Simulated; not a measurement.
# 2H-MoSSe bilayer (2H stacking) in a perpendicular field, part 3 of 3

What dipole does a perpendicular field induce in the 2H-MoSSe bilayer (2H stacking), and does the gap follow? A positive field points along +c.

Plane-wave DFT, PBE-D3(BJ), built-in PAW.

So far, gap along the path (eV): step 3 (atoms held, field 0, start network) 0.871; step 5 (field -0.05 V/Å) 0.899; step 6 (field 0.1 V/Å) 0.811; step 7 (field -0.1 V/Å) 0.925; step 8 (field 0.2 V/Å) 0.748.

## Step 9: Single point, field -0.2 V/Å

File input.yaml:

```yaml
crystal:
  lattice:
    - [3.2142295534, 0.0, 0.0]
    - [-1.6071147767, 2.7836044468, 0.0]
    - [0.0, 0.0, 27.4580183057]
  atoms:
    - { symbol: Se, position: [0.3333333333, 0.6666666667, 0.327773108] }
    - { symbol: Mo, position: [0.0, 0.0, 0.390034103] }
    - { symbol: S, position: [0.3333333333, 0.6666666667, 0.4458578276] }
    - { symbol: Se, position: [0.0, 0.0, 0.554118442] }
    - { symbol: Mo, position: [0.3333333333, 0.6666666667, 0.6163593683] }
    - { symbol: S, position: [0.0, 0.0, 0.672226892] }
kpoints:
  mp_grid: { grid: [18, 18, 1] }
  band_path:
    path: [[0, 0, 0], [0.5, 0, 0], [0.33333333, 0.33333333, 0], [0, 0, 0]]
    npoints: 16
hamiltonian:
  xc: pbe
  dispersion: d3bj
scf:
  occupations: { method: fermi_dirac, width: 0.02585 }
  convergence: { dr2_threshold: 1.0e-10 }
efield:
  axis: 3
  dipole_correction: true
  ramp_position: 0.9545
  ramp_width: 0.0856
  amplitude: -0.2
output:
  write_potential: true
  write_density: true
  volumetric_format: npy
```

On the command line:

```bash
$ dft run input.yaml --threads 4 --pin off --max-ram 8192MiB --backend cpu --events-out ev --progress --plain --runs-dir out
```

Numbers of over 12 decimals in the logs are rounded to 6 here.

The log of the run:

```text
[...]
Crystal: 6 atoms, lattice volume = 245.671 Å³
Basis set: ecut = 420 eV, 4867 PW (Γ)
Bands: 44, of which v1, the nominal top of the filled ones, is band 36 counted from 1 (35 counted from 0)
Symmetry: 6 space group operations
[...]
k-points: 37 of 324 (time reversal used)
[...]
k-point 0: bands = [... 32 lower, 1.2837, 1.2837, 2.0198, 2.6253, 4.7930, 4.7930, 5.1661, 5.1661, ... 4 higher]
  k-point 1: bands = [... 32 lower, 1.2184, 1.2940, 2.0406, 2.5685, 4.7282, 4.8397, 4.9743, 5.1292, ... 4 higher]
  k-point 2: bands = [... 32 lower, 1.0583, 1.2963, 2.0271, 2.3887, 4.4964, 4.6691, 4.8193, 5.0522, ... 4 higher]
  k-point 36: bands = [... 32 lower, -0.1025, 0.2900, 1.9267, 2.4156, 3.6176, 4.1057, 4.5857, 5.3116, ... 4 higher]
[key lines of the parts left out:]
SCF converged after 16 iterations
Free energy (F): -22661.291687 eV
Fermi energy:    3.087974 eV
Dipole field:    D = -0.129838 V/Å  (p = -0.176276 e·Å, saw-weighted, corrected)
```

Run time: 39 s. Hardware: 4 threads of Intel Xeon at 2.50GHz (Skylake/Cascade Lake), shared host; peak memory 0.84 GiB; 2.5 min of CPU time.

The dipole is -0.176 e·Å, -0.107 e·Å from its value without field, and the gap 0.973 eV.

## Step 10: Atoms held, field 0.3 V/Å

Changes to input.yaml since step 9:

```diff
@@ -26,5 +26,5 @@
   dipole_correction: true
-  ramp_position: 0.9545
-  ramp_width: 0.0856
-  amplitude: -0.2
+  ramp_position: 0.9519
+  ramp_width: 0.0908
+  amplitude: 0.3
 output:
```

The log of the run:

```text
[...]
Crystal: 6 atoms, lattice volume = 245.671 Å³
Basis set: ecut = 420 eV, 4867 PW (Γ)
Bands: 44, of which v1, the nominal top of the filled ones, is band 36 counted from 1 (35 counted from 0)
Symmetry: 6 space group operations
[...]
k-points: 37 of 324 (time reversal used)
[...]
k-point 0: bands = [... 32 lower, 1.4711, 1.4711, 2.0485, 2.7374, 4.6154, 4.6154, 4.9518, 4.9518, ... 4 higher]
  k-point 1: bands = [... 32 lower, 1.4049, 1.4274, 2.0824, 2.6889, 4.5446, 4.6674, 4.7566, 4.9098, ... 4 higher]
  k-point 2: bands = [... 32 lower, 1.2420, 1.3519, 2.0538, 2.5490, 4.2623, 4.5071, 4.6404, 4.9588, ... 4 higher]
  k-point 36: bands = [... 32 lower, -0.1176, 0.4801, 1.7305, 2.5992, 3.4214, 4.2938, 4.4379, 5.1103, ... 4 higher]
[key lines of the parts left out:]
SCF converged after 17 iterations
Free energy (F): -22661.270337 eV
Fermi energy:    3.054920 eV
Dipole field:    D = 0.067096 V/Å  (p = 0.091093 e·Å, saw-weighted, corrected)
```

Elapsed: 41 s, on 4 threads; peak memory 0.84 GiB.

The dipole is 0.0911 e·Å, 0.161 e·Å from its value without field, and the gap 0.681 eV.

## Step 11: Single point, field -0.3 V/Å

Changes to input.yaml since step 10:

```diff
@@ -28,3 +28,3 @@
   ramp_width: 0.0908
-  amplitude: 0.3
+  amplitude: -0.3
 output:
```

The log of the run:

```text
[...]
Crystal: 6 atoms, lattice volume = 245.671 Å³
Basis set: ecut = 420 eV, 4867 PW (Γ)
Bands: 44, of which v1, the nominal top of the filled ones, is band 36 counted from 1 (35 counted from 0)
Symmetry: 6 space group operations
[...]
k-points: 37 of 324 (time reversal used)
[...]
k-point 0: bands = [... 32 lower, 1.2433, 1.2433, 2.0050, 2.6111, 4.8268, 4.8268, 5.2065, 5.2065, ... 4 higher]
  k-point 1: bands = [... 32 lower, 1.1782, 1.2646, 2.0236, 2.5533, 4.7630, 4.8724, 5.0164, 5.1717, ... 4 higher]
  k-point 2: bands = [... 32 lower, 1.0187, 1.2819, 2.0135, 2.3664, 4.5408, 4.6985, 4.8525, 5.0118, ... 4 higher]
  k-point 36: bands = [... 32 lower, -0.0851, 0.2507, 1.9641, 2.3764, 3.6556, 4.0651, 4.6077, 5.3106, ... 4 higher]
[key lines of the parts left out:]
SCF converged after 17 iterations
Free energy (F): -22661.311983 eV
Fermi energy:    3.095112 eV
Dipole field:    D = -0.169150 V/Å  (p = -0.229649 e·Å, saw-weighted, corrected)
```

Wall time 43 s (4 threads); peak memory 0.83 GiB.

The dipole is -0.230 e·Å, -0.160 e·Å from its value without field, and the gap 1.015 eV.

## Step 12: Atoms held, field 0.4 V/Å

Changes to input.yaml since step 11:

```diff
@@ -26,5 +26,5 @@
   dipole_correction: true
-  ramp_position: 0.9519
-  ramp_width: 0.0908
-  amplitude: -0.3
+  ramp_position: 0.9181
+  ramp_width: 0.1584
+  amplitude: 0.4
 output:
```

The log of the run:

```text
[...]
Crystal: 6 atoms, lattice volume = 245.671 Å³
Basis set: ecut = 420 eV, 4867 PW (Γ)
Bands: 44, of which v1, the nominal top of the filled ones, is band 36 counted from 1 (35 counted from 0)
Symmetry: 6 space group operations
[...]
k-points: 37 of 324 (time reversal used)
[...]
k-point 0: bands = [... 32 lower, 1.5051, 1.5051, 2.0476, 2.7652, 4.5787, 4.5787, 4.9081, 4.9081, ... 4 higher]
  k-point 1: bands = [... 32 lower, 1.4388, 1.4500, 2.0854, 2.7185, 4.5059, 4.6317, 4.7110, 4.8651, ... 4 higher]
  k-point 2: bands = [... 32 lower, 1.2753, 1.3578, 2.0564, 2.5850, 4.2128, 4.4732, 4.6029, 4.9162, ... 4 higher]
  k-point 36: bands = [... 32 lower, -0.1059, 0.5161, 1.6901, 2.6326, 3.3813, 4.3277, 4.4036, 5.0692, ... 4 higher]
[key lines of the parts left out:]
SCF converged after 17 iterations
Free energy (F): -22661.282130 eV
Fermi energy:    3.048891 eV
Dipole field:    D = 0.106643 V/Å  (p = 0.144785 e·Å, saw-weighted, corrected)
```

The job ended after 44 s (4 threads; peak memory 0.84 GiB).

The dipole is 0.145 e·Å, 0.214 e·Å from its value without field, and the gap 0.612 eV.

## Step 13: Single point, field -0.4 V/Å

Changes to input.yaml since step 12:

```diff
@@ -28,3 +28,3 @@
   ramp_width: 0.1584
-  amplitude: 0.4
+  amplitude: -0.4
 output:
```

The log of the run:

```text
[...]
Crystal: 6 atoms, lattice volume = 245.671 Å³
Basis set: ecut = 420 eV, 4867 PW (Γ)
Bands: 44, of which v1, the nominal top of the filled ones, is band 36 counted from 1 (35 counted from 0)
Symmetry: 6 space group operations
[...]
k-points: 37 of 324 (time reversal used)
[...]
k-point 0: bands = [... 32 lower, 1.2021, 1.2021, 1.9867, 2.6002, 4.8599, 4.8599, 5.2125, 5.2125, ... 4 higher]
  k-point 1: bands = [... 32 lower, 1.1371, 1.2349, 2.0030, 2.5417, 4.7969, 4.9043, 5.0576, 5.1287, ... 4 higher]
  k-point 2: bands = [... 32 lower, 0.9782, 1.2680, 1.9951, 2.3494, 4.5842, 4.7259, 4.8844, 4.9688, ... 4 higher]
  k-point 36: bands = [... 32 lower, -0.0642, 0.2113, 2.0004, 2.3369, 3.6930, 4.0235, 4.6259, 5.2874, ... 4 higher]
[key lines of the parts left out:]
SCF converged after 17 iterations
Free energy (F): -22661.337617 eV
Fermi energy:    3.101820 eV
Dipole field:    D = -0.208462 V/Å  (p = -0.283022 e·Å, saw-weighted, corrected)
```

The job ended after 41 s (4 threads; peak memory 0.84 GiB; 2.6 min of CPU time).

The dipole is -0.283 e·Å, -0.214 e·Å from its value without field, and the gap 1.049 eV.

## Step 14: Response, atoms held

This step: plane-wave DFT, PBE-D3(BJ), built-in PAW; response to a field along the normal, atoms held.

The dipoles give the slope, and the difference of two potentials shows where the field is screened.

Numbers from this step:

* equivalent conductor thickness p/(ε₀AE): 10.81 Å
* distance between the outer atoms: 9.458 Å

The dipole of the cell by applied field:

```tsv
applied field (V/Å)	dipole of the cell (e·Å)
-0.400	-0.283
-0.300	-0.230
-0.200	-0.176
-0.100	-0.123
-0.050	-0.0962
0.000	-0.0695
0.050	-0.0427
0.100	-0.0160
0.200	0.0375
0.300	0.0911
0.400	0.145
```

Local field over the applied field, running mean. From the potentials at -0.05 and 0.05 V/Å; running mean over 2.8 Å. The local field over applied field by z:

```tsv
z (Å)	local field over applied field
4.5	0.998
5.0	0.994
5.5	0.982
6.0	0.952
6.5	0.883
7.0	0.763
7.5	0.610
8.0	0.446
8.5	0.286
9.0	0.157
9.5	0.0784
10.0	0.0435
10.5	0.0314
11.0	0.0393
11.5	0.0638
12.0	0.105
12.5	0.164
13.0	0.212
13.5	0.232
14.0	0.227
14.5	0.194
15.0	0.137
15.5	0.0822
16.0	0.0493
16.5	0.0345
17.0	0.0363
17.5	0.0594
18.0	0.108
18.5	0.207
19.0	0.348
19.5	0.510
20.0	0.670
20.5	0.814
21.0	0.917
21.5	0.968
22.0	0.989
22.5	0.996
23.0	0.999
```

Electrons, planar mean, per unit field. The induced electron density by z:

```tsv
z (Å)	induced electron density (e/Å³ per V/Å)
4.5	7.2e-6
5.0	2.2e-5
5.5	6.7e-5
6.0	1.9e-4
6.5	5.2e-4
7.0	0.00128
7.5	0.00270
8.0	0.00355
8.5	0.00153
9.0	8.2e-4
9.5	4.7e-4
10.0	-7.1e-4
10.5	3.6e-5
11.0	2.3e-4
11.5	8.1e-5
12.0	-6.8e-4
12.5	-8.4e-4
13.0	-0.00189
13.5	-6.7e-4
14.0	0.00140
14.5	0.00158
15.0	8.0e-4
15.5	5.4e-4
16.0	-3.3e-4
16.5	-3.3e-4
17.0	1.7e-4
17.5	3.1e-4
18.0	-5.2e-4
18.5	-9.0e-4
19.0	-0.00232
19.5	-0.00356
20.0	-0.00215
20.5	-9.1e-4
21.0	-3.4e-4
21.5	-1.2e-4
22.0	-4.0e-5
22.5	-1.3e-5
23.0	-4.1e-6
```

The smaller of the gaps on the path and on the k-mesh, counted as 0 under 0.03 eV. Table of gap by applied field:

```tsv
applied field (V/Å)	gap (eV)
-0.400	1.05
-0.300	1.01
-0.200	0.973
-0.100	0.925
-0.050	0.899
0.000	0.871
0.050	0.842
0.100	0.811
0.200	0.748
0.300	0.681
0.400	0.612
```

By hand: between -0.05 and 0.05 V/Å the dipole changes by 0.05344 e·Å, a slope of 0.5344 e·Å²/V. A perfect conductor of thickness t has p = ε₀AEt, so t = 180.95 × 0.5344 / 8.947 = 10.81 Å (e/ε₀ = 180.95 V·Å, A in Å²).

The induced dipole is that of a conductor 10.81 Å thick.

## Step 15: Results

```yaml
gap_without_field: 0.871 eV
ionisation_energy_upper_face: 5.84 eV
electron_affinity_upper_face: 4.97 eV
step_between_the_vacuum_levels: 1.41 eV
equivalent_conductor_thickness_atoms_held: 10.8 Å
```

In words: The induced dipole equals that of a perfect conductor 10.81 Å thick, while the outer atoms lie 9.46 Å apart; an out-of-plane ε follows only once a thickness t is chosen, by 1 − 1/ε = 10.81 Å / t. The two faces differ: the vacuum level above lies 1.41 eV higher than the one below. The gap goes from 0.87 eV to 1.05 eV at -0.4 V/Å. With the field reversed the gap is 0.61 eV at 0.4 V/Å. Semilocal functionals give gaps that are too small, and excitons are not included. Spin-orbit coupling is left out, which matters for the bands of elements this heavy.

[Logs are printed without paths, hosts, clocks, repeated set-up lines and the standing remarks that a program may print on its own settings, such as how far it seeks lower states.]

[Hosts, paths, dates, database ids (printed as entryN), source tags and the programs' standing remarks are cut or masked in the printed files.]

[Maps of the electrostatic potential energy from the program leave out the sawtooth potential of an applied field or a dipole correction, so their vacuum need not be flat; planar profiles and work functions include it.]
